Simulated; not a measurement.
# Transmission past a defect: Mo wire along [110], 5 atoms a period, vacancy of one Mo, part 2 of 5

Wanted: the relaxed defect and the transmission past it, beside the channels of the perfect wire.

DFT PBE, plane waves, PAW; relaxation of a wire's period (the session's first sound run).

So far. Step 2 (Relaxation of atoms and period): The cell's length comes to 4.108 Å with spin left out.

## Step 3: Bands of the perfect wire

This step: DFT PBE, plane waves, PAW; channels and complex bands of a perfect wire.

At the relaxed period the Bloch states of the perfect wire are found at each energy: those that move forward count the open channels, and those that decay describe how a disturbance dies away inside the wire itself. An energy step of 0.05 eV is too coarse for the program's thermal average, and saves time.

File input.yaml:

```yaml
crystal:
  lattice:
    - [9.96, 0.0, 0.0]
    - [0.0, 9.034, 0.0]
    - [0.0, 0.0, 4.1080515517]
  atoms:
    - { symbol: Mo, position: [0.443849877, 0.437848172, 0.0] }
    - { symbol: Mo, position: [0.68657199, 0.450192471, 0.0] }
    - { symbol: Mo, position: [0.361330382, 0.559425646, 0.5] }
    - { symbol: Mo, position: [0.591631071, 0.599849118, 0.5] }
    - { symbol: Mo, position: [0.575251217, 0.329141848, 0.5] }
kpoints:
  mp_grid: { grid: [1, 1, 20] }
scf:
  occupations: { method: fermi_dirac, width: 0.05 }
hamiltonian:
  xc: pbe
output:
  transmission:
    e_range: [-1.5, 1.5]
    de: 0.05
    kmesh: [1, 1]
    reduced_basis: true
    leads: [[0, 0]]
basis:
  ecutwfc: "340 eV"
```

Command:

```sh
$ dft run input.yaml --threads 8 --pin off --max-ram 16384MiB --backend cpu --events-out ev --progress --plain --runs-dir out
```

Numbers of over 12 decimals in the logs are rounded to 6 here.

Log:

```text
Warning: basis.ecutwfc = 340 eV is below the records' recommended 420 eV, and the density's cutoff is lower with it unless basis.ecutrho_ratio is high enough to keep the records' density cutoff: compare with a run at a higher cutoff
[...]
Crystal: 5 atoms, lattice volume = 369.637 Å³
Basis set: ecut = 340 eV, 5239 PW (Γ)
Bands: 42, of which v1, the nominal top of the filled ones, is band 35 counted from 1 (34 counted from 0)
Symmetry: 2 space group operations
[...]
k-points: 11 of 20
[...]
SCF iter   1: F=—  HF=-24767.879001 eV  |F-HF|=—  |Δ(HF+E_count)|=         —  Δρ=8.16e-3  dr2=3.43e-1  ethr=1.77e-3  ⟨swp⟩=8.3  Hψ=2132  notcnv=0
[...]
SCF iter  11: F=-24767.855045 eV  HF=-24767.855045 eV  |F-HF|=1.43e-9  |Δ(HF+E_count)|=   6.29e-9  Δρ=1.42e-6  dr2=1.35e-8  ethr=1.43e-10  ⟨swp⟩=4.3  Hψ=1043  notcnv=0
SCF 1 converged in 11 iterations: F = -24767.855045 eV  dr2 = 1.35e-8
[...]
transmission: 5 of 30 steps passed
transmission: 10 of 30 steps passed
[...]
transmission: 30 of 30 steps passed
SCF converged after 11 iterations
Free energy (F): -24767.855045 eV
[...]
Internal energy: -24767.781377 eV  (E = F + TS)
E sigma→0 (E₀):  -24767.818211 eV
Entropy (-TS):   -0.073668 eV (-14.734 meV/atom)
Fermi energy:    1.693567 eV
[...]
--- Band table (eV; the first three rows and the last of 11) ---
  k-point 0: bands = [... 31 lower, 0.1756, 1.1054, 1.3387, 1.3706, 1.7324, 2.1735, 2.5226, 2.6376, ... 3 higher]
  k-point 1: bands = [... 31 lower, 0.2256, 1.0990, 1.2743, 1.4325, 1.7502, 2.1593, 2.5151, 2.6372, ... 3 higher]
  k-point 2: bands = [... 31 lower, 0.4585, 1.0121, 1.2395, 1.5682, 1.7614, 2.1154, 2.4879, 2.6621, ... 3 higher]
  k-point 10: bands = [... 31 lower, 0.5352, 0.9529, 1.1338, 1.5235, 1.7140, 2.1320, 2.3221, 2.7819, ... 3 higher]
--- Transmission ---
  basis      : 639 plane waves across, 5 finite elements along
  points     : 1, standing for a mesh of 1 x 1
  energies   : 61 from -1.500000 to 1.500000 eV about the Fermi level, 0.050000 eV apart; the leads are filled to 0.000000 eV, and channels, transmission and decay are at 0.000000 eV
  crystal 0  : Mo5, at the sites [0, 0], period 4.1081 Å: whole cells are its period
    offset         : up to 0.0000 Å between an atom of the period and one for which it stands
    channels       : 4.000000e0 a spin
    conductance    : none, the energies end too early or step too widely for 300 K: set another output.transmission.e_range or a lower de, or, where they end at an eighth of basis.ecutwfc, a higher one
```

Wall time 36 s (8 threads of Arm Neoverse V1, shared host); peak memory 1.8 GiB.

In the SCF lines HF is the Harris–Foulkes energy and dr2 the Hartree energy of the density residual, in eV; the loop may stop once dr2 is under the threshold and the program's other checks hold. Hψ counts applications of the Hamiltonian.

Numbers from this step:

| Item | Value |
| --- | --- |
| energy at zero smearing | -24767.8182 eV |
| channels at the energy nearest the Fermi level, one spin | 4 |
| band gap | 0 eV |

Table of open channels of the lead, one spin by energy, zero at the Fermi level:

energy (eV), open channels of the lead, one spin and a bar:
```
    -1.50       5.00 ##############################
    -1.40       4.00 ########################
    -1.35       3.00 ##################
    -1.25       3.00 ##################
    -1.20       3.00 ##################
    -1.10       2.00 ############
    -1.00       0.00 
    -0.95       0.00 
    -0.85       0.00 
    -0.75       2.00 ############
    -0.70       3.00 ##################
    -0.60       3.00 ##################
    -0.55       3.00 ##################
    -0.45       5.00 ##############################
    -0.35       2.00 ############
    -0.30       3.00 ##################
    -0.20       5.00 ##############################
    -0.10       4.00 ########################
    -0.05       4.00 ########################
     0.00       4.00 ########################
     0.05       4.00 ########################
     0.10       2.00 ############
     0.20       2.00 ############
     0.30       2.00 ############
     0.35       0.00 
     0.45       3.00 ##################
     0.55       0.00 
     0.60       0.00 
     0.70       1.00 ######
     0.75       1.00 ######
     0.85       0.00 
     0.95       1.00 ######
     1.00       1.00 ######
     1.10       2.00 ############
     1.20       2.00 ############
     1.25       0.00 
     1.35       3.00 ##################
     1.40       3.00 ##################
     1.50       2.00 ############
```

The slowest values at each energy, most degenerate partners merged, listed up to 1.5 1/Å. The Im kz of the slowest decaying states by energy, zero at the Fermi level:

```
energy (eV)  decay 1 (Å⁻¹)  decay 2 (Å⁻¹)  decay 3 (Å⁻¹)  decay 4 (Å⁻¹)
      -1.50         0.0243          0.151          0.409          0.435
      -1.35         0.0296          0.135          0.187          0.412
      -1.20          0.113          0.197          0.207          0.413
      -1.05         0.0349         0.0705          0.122          0.147
      -0.90         0.0518         0.0772          0.182          0.208
      -0.75         0.0116          0.157          0.239          0.332
      -0.60         0.0243         0.0788          0.260          0.312
      -0.45          0.162          0.275          0.297          0.317
      -0.30         0.0529         0.0862          0.270          0.273
      -0.15          0.107          0.107          0.178          0.286
       0.00         0.0792         0.0848          0.169          0.287
       0.15          0.116          0.140          0.182          0.285
       0.30          0.117          0.163          0.171          0.219
       0.45         0.0988          0.142          0.161          0.165
       0.60         0.0453          0.131          0.149          0.150
       0.75          0.109          0.153          0.155          0.169
       0.90         0.0926          0.115          0.154          0.183
       1.05         0.0911          0.117          0.126          0.133
       1.20         0.0628          0.117          0.159          0.182
       1.35         0.0929          0.158          0.212          0.240
       1.50         0.0335         0.0371         0.0439          0.182
```

At the computed energy nearest the Fermi level there are 4 channels a spin.

(Continued in part 3 of 5.)

[Logs are printed without paths, hosts, clocks, repeated set-up lines and the standing remarks that a program may print on its own settings, such as how far it seeks lower states.]

[Hosts, paths, dates, database ids (printed as entryN), source tags and the programs' standing remarks are cut or masked in the printed files.]
